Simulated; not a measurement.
# K on Al(100): change of the work function, part 2 of 5

Wanted: Δφ(θ) for K/Al(100), starting from the hollow site.

Plane-wave DFT, RPBE, built-in PAW (the session's first sound run).

So far, work function, upper face (eV): step 2 (the clean slab) 4.24.

## Step 3: The covered slab, k-mesh 4×4×1, coverage 0.111 ML

System of this step: KAl36 (K/Al(100)). The cell holds 37 atoms: 36 Al and 1 K. Its edges and angles: a = 8.591 Å, b = 8.591 Å, c = 26.984 Å, α = 90.0°, β = 90.0°, γ = 90.0°. Vacuum lies along c.

The clean slab as it ended is repeated in the plane and the adsorbate is set on one face; the cell's size fixes the coverage, and the k-mesh shrinks with it to keep the sampling density about even. Adsorbate and upper layers relax, since the dipole depends on the height.

Contents of input.yaml:

```yaml
crystal:
  lattice:
    - [8.5913473914, 0.0, 0.0]
    - [0.0, 8.5913473914, 0.0]
    - [0.0, 0.0, 26.9836884685]
  atoms:
    - { symbol: Al, position: [0.1666666667, 0.1666666667, 0.333534832] }
    - { symbol: Al, position: [0.0, 0.0, 0.4085801692] }
    - { symbol: Al, position: [0.1666666667, 0.1666666667, 0.4874436787] }
    - { symbol: Al, position: [0.0, 0.0, 0.5651567423] }
    - { symbol: Al, position: [0.1666666667, 0.5, 0.333534832] }
    - { symbol: Al, position: [0.0, 0.3333333333, 0.4085801692] }
    - { symbol: Al, position: [0.1666666667, 0.5, 0.4874436787] }
    - { symbol: Al, position: [0.0, 0.3333333333, 0.5651567423] }
    - { symbol: Al, position: [0.1666666667, 0.8333333333, 0.333534832] }
    - { symbol: Al, position: [0.0, 0.6666666667, 0.4085801692] }
    - { symbol: Al, position: [0.1666666667, 0.8333333333, 0.4874436787] }
    - { symbol: Al, position: [0.0, 0.6666666667, 0.5651567423] }
    - { symbol: Al, position: [0.5, 0.1666666667, 0.333534832] }
    - { symbol: Al, position: [0.3333333333, 0.0, 0.4085801692] }
    - { symbol: Al, position: [0.5, 0.1666666667, 0.4874436787] }
    - { symbol: Al, position: [0.3333333333, 0.0, 0.5651567423] }
    - { symbol: Al, position: [0.5, 0.5, 0.333534832] }
    - { symbol: Al, position: [0.3333333333, 0.3333333333, 0.4085801692] }
    - { symbol: Al, position: [0.5, 0.5, 0.4874436787] }
    - { symbol: Al, position: [0.3333333333, 0.3333333333, 0.5651567423] }
    - { symbol: Al, position: [0.5, 0.8333333333, 0.333534832] }
    - { symbol: Al, position: [0.3333333333, 0.6666666667, 0.4085801692] }
    - { symbol: Al, position: [0.5, 0.8333333333, 0.4874436787] }
    - { symbol: Al, position: [0.3333333333, 0.6666666667, 0.5651567423] }
    - { symbol: Al, position: [0.8333333333, 0.1666666667, 0.333534832] }
    - { symbol: Al, position: [0.6666666667, 0.0, 0.4085801692] }
    - { symbol: Al, position: [0.8333333333, 0.1666666667, 0.4874436787] }
    - { symbol: Al, position: [0.6666666667, 0.0, 0.5651567423] }
    - { symbol: Al, position: [0.8333333333, 0.5, 0.333534832] }
    - { symbol: Al, position: [0.6666666667, 0.3333333333, 0.4085801692] }
    - { symbol: Al, position: [0.8333333333, 0.5, 0.4874436787] }
    - { symbol: Al, position: [0.6666666667, 0.3333333333, 0.5651567423] }
    - { symbol: Al, position: [0.8333333333, 0.8333333333, 0.333534832] }
    - { symbol: Al, position: [0.6666666667, 0.6666666667, 0.4085801692] }
    - { symbol: Al, position: [0.8333333333, 0.8333333333, 0.4874436787] }
    - { symbol: Al, position: [0.6666666667, 0.6666666667, 0.5651567423] }
    - { symbol: K, position: [0.1666666667, 0.1666666667, 0.666465168] }
kpoints:
  mp_grid: { grid: [4, 4, 1] }
hamiltonian:
  xc: rpbe
scf:
  occupations: { method: fermi_dirac, width: 0.1 }
  convergence: { dr2_threshold: 1.0e-08 }
efield:
  axis: 3
  dipole_correction: true
  ramp_position: 0.97
  ramp_width: 0.06
relax:
  f_tol: 0.02
  max_steps: 60
  constraints:
    - { sites: [0, 1, 4, 5, 8, 9, 12, 13, 16, 17, 20, 21, 24, 25, 28, 29, 32, 33] }
output:
  bader: true
  write_potential: true
  write_density: true
  volumetric_format: npy
```

Command:

```
$ dft run input.yaml --threads 4 --pin off --max-ram 6144MiB --backend cpu --events-out ev --progress --plain --runs-dir out
```

Numbers of over 12 decimals in the logs are rounded to 6 here.

What it wrote:

```text
[...]
Crystal: 37 atoms, lattice volume = 1991.700 Å³
Basis set: ecut = 420 eV, 38947 PW (Γ), exchange–correlation on 120×120×384 points (8 copies of the dense FFT grid, shifted against one another)
Bands: 96, of which v1, the nominal top of the filled ones, is band 59 counted from 1 (58 counted from 0)
Symmetry: 8 space group operations
[...]
k-points: 6 of 16
[...]
SCF iter   1: F=—  HF=-20990.972364 eV  |F-HF|=—  |Δ(HF+E_count)|=         —  Δρ=1.43e-3  dr2=2.41e-1  ethr=1.77e-3  p=0.771 e·Å  D=7.00e-2 V/Å  ΔV_dip=-1.89 eV  dr2_dipole=7.92e-2  V_vac-E_F(+/−)=2.14/4.03 eV  ⟨swp⟩=19.7  Hψ=4849  notcnv=0  defer=5
[...]
SCF iter   8: F=-20990.964530 eV  HF=-20990.964530 eV  |F-HF|=9.12e-9  |Δ(HF+E_count)|=   7.32e-8  Δρ=2.50e-7  dr2=1.71e-9  ethr=8.55e-12  p=0.956 e·Å  D=8.68e-2 V/Å  ΔV_dip=-2.34 eV  dr2_dipole=9.00e-11  V_vac-E_F(+/−)=1.89/4.23 eV  ⟨swp⟩=10.5  Hψ=3899  notcnv=0
SCF 1 converged in 8 iterations: F = -20990.964530 eV  dr2 = 1.71e-9
[...]
relax step   1: F+E_penalty+E_count = -20990.96453042 eV  Δ(F+E_penalty+E_count) = +0.000e0 eV  max|allowed force component| = 3.808e-1 eV/Å  Δτ_max = 0.0000 Å  (8 SCF iters, accepted)
[...]
SCF iter   8: F=-20991.060179 eV  HF=-20991.060179 eV  |F-HF|=1.91e-8  |Δ(HF+E_count)|=   2.65e-7  Δρ=4.56e-7  dr2=9.43e-9  ethr=8.55e-12  p=0.970 e·Å  D=8.81e-2 V/Å  ΔV_dip=-2.38 eV  dr2_dipole=8.23e-10  V_vac-E_F(+/−)=1.87/4.24 eV  ⟨swp⟩=11.3  Hψ=4153  notcnv=0
SCF 2 converged in 8 iterations: F = -20991.060179 eV  dr2 = 9.43e-9
relax step   2: F+E_penalty+E_count = -20991.06017906 eV  Δ(F+E_penalty+E_count) = -9.565e-2 eV  max|allowed force component| = 2.027e-1 eV/Å  Δτ_max = 0.1691 Å  (8 SCF iters, accepted)
SCF iter   1: F=—  HF=-20991.078313 eV  |F-HF|=—  |Δ(HF+E_count)|=         —  Δρ=5.46e-4  dr2=4.50e-2  ethr=6.67e-4  p=0.970 e·Å  D=8.81e-2 V/Å  ΔV_dip=-2.38 eV  dr2_dipole=7.42e-4  V_vac-E_F(+/−)=1.86/4.23 eV  ⟨swp⟩=5.0  Hψ=1420  notcnv=0  defer=13
[...]
SCF iter   7: F=-20991.076056 eV  HF=-20991.076056 eV  |F-HF|=7.15e-9  |Δ(HF+E_count)|=   1.89e-7  Δρ=4.12e-7  dr2=6.78e-9  ethr=8.55e-12  p=0.996 e·Å  D=9.05e-2 V/Å  ΔV_dip=-2.44 eV  dr2_dipole=5.67e-10  V_vac-E_F(+/−)=1.80/4.24 eV  ⟨swp⟩=9.3  Hψ=4455  notcnv=0
SCF 3 converged in 7 iterations: F = -20991.076056 eV  dr2 = 6.78e-9
relax step   3: F+E_penalty+E_count = -20991.07605575 eV  Δ(F+E_penalty+E_count) = -1.588e-2 eV  max|allowed force component| = 6.610e-2 eV/Å  Δτ_max = 0.0818 Å  (7 SCF iters, accepted)
SCF iter   1: F=—  HF=-20991.074914 eV  |F-HF|=—  |Δ(HF+E_count)|=         —  Δρ=1.53e-4  dr2=1.25e-3  ethr=3.88e-5  p=0.996 e·Å  D=9.05e-2 V/Å  ΔV_dip=-2.44 eV  dr2_dipole=3.47e-4  V_vac-E_F(+/−)=1.80/4.24 eV  ⟨swp⟩=3.0  Hψ=1302  notcnv=0  defer=15
[...]
SCF iter   7: F=-20991.077108 eV  HF=-20991.077108 eV  |F-HF|=8.77e-10  |Δ(HF+E_count)|=   3.10e-8  Δρ=1.73e-7  dr2=1.47e-9  ethr=8.55e-12  p=1.013 e·Å  D=9.20e-2 V/Å  ΔV_dip=-2.48 eV  dr2_dipole=2.15e-10  V_vac-E_F(+/−)=1.76/4.24 eV  ⟨swp⟩=9.8  Hψ=3691  notcnv=0
SCF 4 converged in 7 iterations: F = -20991.077108 eV  dr2 = 1.47e-9
relax step   4: F+E_penalty+E_count = -20991.07710828 eV  Δ(F+E_penalty+E_count) = -1.053e-3 eV  max|allowed force component| = 1.294e-2 eV/Å  Δτ_max = 0.0400 Å  (7 SCF iters, accepted)
NSCF: frozen V_eff on 6 k-points
[...]
SCF converged after 7 iterations
Free energy (F): -20991.077108 eV
[...]
Internal energy: -20990.512398 eV  (E = F + TS)
E sigma→0 (E₀):  -20990.794753 eV
Entropy (-TS):   -0.564710 eV (-15.262 meV/atom)
Fermi energy:    0.466037 eV
Dipole field:    D = 0.091985 V/Å  (p = 1.012462 e·Å, saw-weighted, corrected)
Work function:   Φ+ = 1.7579 eV   Φ− = 4.2400 eV
[...]
--- Forces (eV/Å), atoms counted from 1 ---
  atom   1  Al    -0.00000000     0.00000000    -0.10873342
  atom   2  Al    -0.01244627    -0.01244627     0.13559801
  atom   3  Al    -0.00000000     0.00000000    -0.00235076
  atom   4  Al    -0.00313362    -0.00313362     0.00213036
  atom   5  Al     0.00000000     0.00854701    -0.12242515
  atom   6  Al    -0.01244627     0.01244627     0.13559801
  atom   7  Al     0.00000000     0.00031003     0.00165105
  atom   8  Al    -0.00313362     0.00313362     0.00213036
  atom   9  Al     0.00000000    -0.00854701    -0.12242515
  atom  10  Al    -0.01103975     0.00000000     0.11844043
  atom  11  Al     0.00000000    -0.00031003     0.00165105
  atom  12  Al    -0.00020766     0.00000000    -0.00209286
  atom  13  Al     0.00854701     0.00000000    -0.12242515
  atom  14  Al     0.01244627    -0.01244627     0.13559801
  atom  15  Al     0.00031003     0.00000000     0.00165105
  atom  16  Al     0.00313362    -0.00313362     0.00213036
  atom  17  Al     0.00189634     0.00189634    -0.12713113
  atom  18  Al     0.01244627     0.01244627     0.13559801
  atom  19  Al    -0.00039498    -0.00039498     0.00204369
  atom  20  Al     0.00313362     0.00313362     0.00213036
  atom  21  Al     0.00189634    -0.00189634    -0.12713113
  atom  22  Al     0.01103975     0.00000000     0.11844043
  atom  23  Al    -0.00039498     0.00039498     0.00204369
  atom  24  Al     0.00020766     0.00000000    -0.00209286
  atom  25  Al    -0.00854701     0.00000000    -0.12242515
  atom  26  Al     0.00000000    -0.01103975     0.11844043
  atom  27  Al    -0.00031003     0.00000000     0.00165105
  atom  28  Al     0.00000000    -0.00020766    -0.00209286
  atom  29  Al    -0.00189634     0.00189634    -0.12713113
  atom  30  Al     0.00000000     0.01103975     0.11844043
  atom  31  Al     0.00039498    -0.00039498     0.00204369
  atom  32  Al     0.00000000     0.00020766    -0.00209286
  atom  33  Al    -0.00189634    -0.00189634    -0.12713113
  atom  34  Al     0.00000000     0.00000000     0.09276674
  atom  35  Al     0.00039498     0.00039498     0.00204369
  atom  36  Al     0.00000000     0.00000000    -0.00159290
  atom  37  K      0.00000000     0.00000000    -0.01294289
  max |Σ_I F_I| component: 4.38e-6 eV/Å
--- Band table (eV; the first three rows and the last of 6) ---
  k-point 0: bands = [... 55 lower, 0.1908, 0.2042, 0.2196, 0.2246, 0.2246, 0.2398, 0.4700, 0.4700, ... 33 higher]
  k-point 1: bands = [... 55 lower, -0.0615, 0.3138, 0.3268, 0.7302, 0.7372, 0.9673, 0.9758, 0.9843, ... 33 higher]
  k-point 2: bands = [... 55 lower, -0.4247, 0.3600, 0.4192, 0.6215, 0.6461, 0.6926, 0.7001, 1.2261, ... 33 higher]
  k-point 5: bands = [... 55 lower, 0.7767, 0.7857, 0.8120, 0.8383, 0.8653, 0.8802, 0.8858, 0.8913, ... 33 higher]
--- Relaxed structure (4 steps of the walk, 4 accepted, 0 SCFs on fresh bases) ---
  F+E_penalty+E_count = -20991.07710828 eV   max|allowed force component| = 1.294e-2 eV/Å
  atoms:
    - { symbol: Al, position: [0.166667, 0.166667, 0.333535] }
    - { symbol: Al, position: [1.6666659794015235e-11, 1.6666659794015235e-11, 0.408580] }
    - { symbol: Al, position: [0.166667, 0.166667, 0.484421] }
    - { symbol: Al, position: [-0.00158153, -0.00158153, 0.559968] }
    - { symbol: Al, position: [0.166667, 0.500000, 0.333535] }
    - { symbol: Al, position: [1.6666659794015235e-11, 0.333333, 0.408580] }
    - { symbol: Al, position: [0.166667, 0.500657, 0.484396] }
    - { symbol: Al, position: [-0.00158153, 0.334915, 0.559968] }
    - { symbol: Al, position: [0.166667, 0.833333, 0.333535] }
    - { symbol: Al, position: [1.6666659794015235e-11, 0.666667, 0.408580] }
    - { symbol: Al, position: [0.166667, 0.832676, 0.484396] }
    - { symbol: Al, position: [-5.0858727445164895e-6, 0.666667, 0.561792] }
    - { symbol: Al, position: [0.500000, 0.166667, 0.333535] }
    - { symbol: Al, position: [0.333333, 1.6666659794015235e-11, 0.408580] }
    - { symbol: Al, position: [0.500657, 0.166667, 0.484396] }
    - { symbol: Al, position: [0.334915, -0.00158153, 0.559968] }
    - { symbol: Al, position: [0.500000, 0.500000, 0.333535] }
    - { symbol: Al, position: [0.333333, 0.333333, 0.408580] }
    - { symbol: Al, position: [0.500605, 0.500605, 0.484501] }
    - { symbol: Al, position: [0.334915, 0.334915, 0.559968] }
    - { symbol: Al, position: [0.500000, 0.833333, 0.333535] }
    - { symbol: Al, position: [0.333333, 0.666667, 0.408580] }
    - { symbol: Al, position: [0.500605, 0.832728, 0.484501] }
    - { symbol: Al, position: [0.333338, 0.666667, 0.561792] }
    - { symbol: Al, position: [0.833333, 0.166667, 0.333535] }
    - { symbol: Al, position: [0.666667, 1.6666659794015235e-11, 0.408580] }
    - { symbol: Al, position: [0.832676, 0.166667, 0.484396] }
    - { symbol: Al, position: [0.666667, -5.0858727445164835e-6, 0.561792] }
    - { symbol: Al, position: [0.833333, 0.500000, 0.333535] }
    - { symbol: Al, position: [0.666667, 0.333333, 0.408580] }
    - { symbol: Al, position: [0.832728, 0.500605, 0.484501] }
    - { symbol: Al, position: [0.666667, 0.333338, 0.561792] }
    - { symbol: Al, position: [0.833333, 0.833333, 0.333535] }
    - { symbol: Al, position: [0.666667, 0.666667, 0.408580] }
    - { symbol: Al, position: [0.832728, 0.832728, 0.484501] }
    - { symbol: Al, position: [0.666667, 0.666667, 0.561812] }
    - { symbol: K, position: [0.166667, 0.166667, 0.667238] }
--- Bader charges: 37 sites ---
  site symbol  charge [e]  shift [e]
     0     Al      0.0292     0.0000
     1     Al     -0.0175     0.0000
     2     Al     -0.0334     0.0000
     3     Al     -0.1213     0.0000
     4     Al      0.0256     0.0000
     5     Al     -0.0175     0.0000
     6     Al     -0.0337     0.0000
     7     Al     -0.1213     0.0000
     8     Al      0.0256     0.0000
     9     Al     -0.0160     0.0000
    10     Al     -0.0337     0.0000
    11     Al     -0.0214     0.0000
    12     Al      0.0256     0.0000
    13     Al     -0.0175     0.0000
    14     Al     -0.0337     0.0000
    15     Al     -0.1213     0.0000
    16     Al      0.0231     0.0000
    17     Al     -0.0175     0.0000
    18     Al     -0.0269     0.0000
    19     Al     -0.1213     0.0000
    20     Al      0.0231     0.0000
    21     Al     -0.0160     0.0000
    22     Al     -0.0269     0.0000
    23     Al     -0.0214     0.0000
    24     Al      0.0256     0.0000
    25     Al     -0.0160     0.0000
    26     Al     -0.0337     0.0000
    27     Al     -0.0214     0.0000
    28     Al      0.0231     0.0000
    29     Al     -0.0160     0.0000
    30     Al     -0.0269     0.0000
    31     Al     -0.0214     0.0000
    32     Al      0.0231     0.0000
    33     Al     -0.0172     0.0000
    34     Al     -0.0269     0.0000
    35     Al     -0.0107     0.0000
    36      K      0.7846     0.0000
  estimated error of the sums over rays = 3.9e-4 e
```

Run time: 6.7 min. Hardware: 4 threads of Arm Neoverse N1, shared host; peak memory 3.5 GiB; 21 min of CPU time.

Relaxation path:

```tsv
step	energy less that of the first step (eV)	largest force component (eV/Å)
1	0.0000	0.3808
2	-0.0956	0.2027
3	-0.1115	0.0661
4	-0.1126	0.0129
```

The run keeps the 8 symmetry operations that it works with, so distortions that break them were not tested.

The atoms that moved most (Å):

```tsv
atom	dx	dy	dz	length
Al4	-0.014	-0.014	-0.140	0.141
Al8	-0.014	0.014	-0.140	0.141
Al16	0.014	-0.014	-0.140	0.141
Al20	0.014	0.014	-0.140	0.141
Al28	0.000	0.000	-0.091	0.091
Al32	0.000	0.000	-0.091	0.091
Al24	0.000	0.000	-0.091	0.091
Al12	0.000	0.000	-0.091	0.091
```

The relaxed structure:

```xyz
37
Lattice="8.5913 0.0000 0.0000 0.0000 8.5913 0.0000 0.0000 0.0000 26.9837" Properties=species:S:1:pos:R:3
Al    1.4319    1.4319    9.0000
Al    0.0000    0.0000   11.0250
Al    1.4319    1.4319   13.0715
Al   -0.0136   -0.0136   15.1100
Al    1.4319    4.2957    9.0000
Al    0.0000    2.8638   11.0250
Al    1.4319    4.3013   13.0708
Al   -0.0136    2.8774   15.1100
Al    1.4319    7.1595    9.0000
Al    0.0000    5.7276   11.0250
Al    1.4319    7.1538   13.0708
Al    0.0000    5.7276   15.1592
Al    4.2957    1.4319    9.0000
Al    2.8638    0.0000   11.0250
Al    4.3013    1.4319   13.0708
Al    2.8774   -0.0136   15.1100
Al    4.2957    4.2957    9.0000
Al    2.8638    2.8638   11.0250
Al    4.3009    4.3009   13.0736
Al    2.8774    2.8774   15.1100
Al    4.2957    7.1595    9.0000
Al    2.8638    5.7276   11.0250
Al    4.3009    7.1543   13.0736
Al    2.8638    5.7276   15.1592
Al    7.1595    1.4319    9.0000
Al    5.7276    0.0000   11.0250
Al    7.1538    1.4319   13.0708
Al    5.7276    0.0000   15.1592
Al    7.1595    4.2957    9.0000
Al    5.7276    2.8638   11.0250
Al    7.1543    4.3009   13.0736
Al    5.7276    2.8638   15.1592
Al    7.1595    7.1595    9.0000
Al    5.7276    5.7276   11.0250
Al    7.1543    7.1543   13.0736
Al    5.7276    5.7276   15.1598
K     1.4319    1.4319   18.0045
```

Numbers from this step:

```
energy at zero smearing        : -20990.7948 eV
work function, upper face      : 1.758 eV
work function, lower face      : 4.240 eV
dipole along the normal        : 1.012 e·Å
step between the vacuum levels : -2.482 eV
```

Running mean over 2.025 Å of the planar mean; the ramp of the sawtooth is left out. The electron's electrostatic potential energy less the Fermi level by z:

```tsv
z (Å)	electron's electrostatic potential energy less the Fermi level (eV)
3.5	4.24
4.0	4.24
4.5	4.24
5.0	4.23
5.5	4.22
6.0	4.17
6.5	4.01
7.0	3.45
7.5	1.83
8.0	-0.554
8.5	-2.84
9.0	-4.21
9.5	-4.54
10.0	-4.59
10.5	-4.61
11.0	-4.59
11.5	-4.53
12.0	-4.51
12.5	-4.52
13.0	-4.55
13.5	-4.49
14.0	-4.45
14.5	-4.42
15.0	-4.30
15.5	-3.39
16.0	-1.40
16.5	0.607
17.0	1.83
17.5	1.80
18.0	1.48
18.5	1.31
19.0	1.42
19.5	1.63
20.0	1.73
20.5	1.75
21.0	1.75
21.5	1.76
22.0	1.76
22.5	1.76
23.0	1.76
23.5	1.76
```

The relaxation took 4 steps and lowered the energy by 0.11 eV; the largest force on the free atoms ends at 0.013 eV/Å.

The covered face has 1.76 eV, -2.48 eV against the clean one; the bare back face has moved by -0.02 eV, a measure of how thin the slab is.

[end of part 2 of 5]

[Logs are printed without paths, hosts, clocks, repeated set-up lines and the standing remarks that a program may print on its own settings, such as how far it seeks lower states.]

[Hosts, paths, dates, database ids (printed as entryN), source tags and the programs' standing remarks are cut or masked in the printed files.]

[Maps of the electrostatic potential energy from the program leave out the sawtooth potential of an applied field or a dipole correction, so their vacuum need not be flat; planar profiles and work functions include it.]
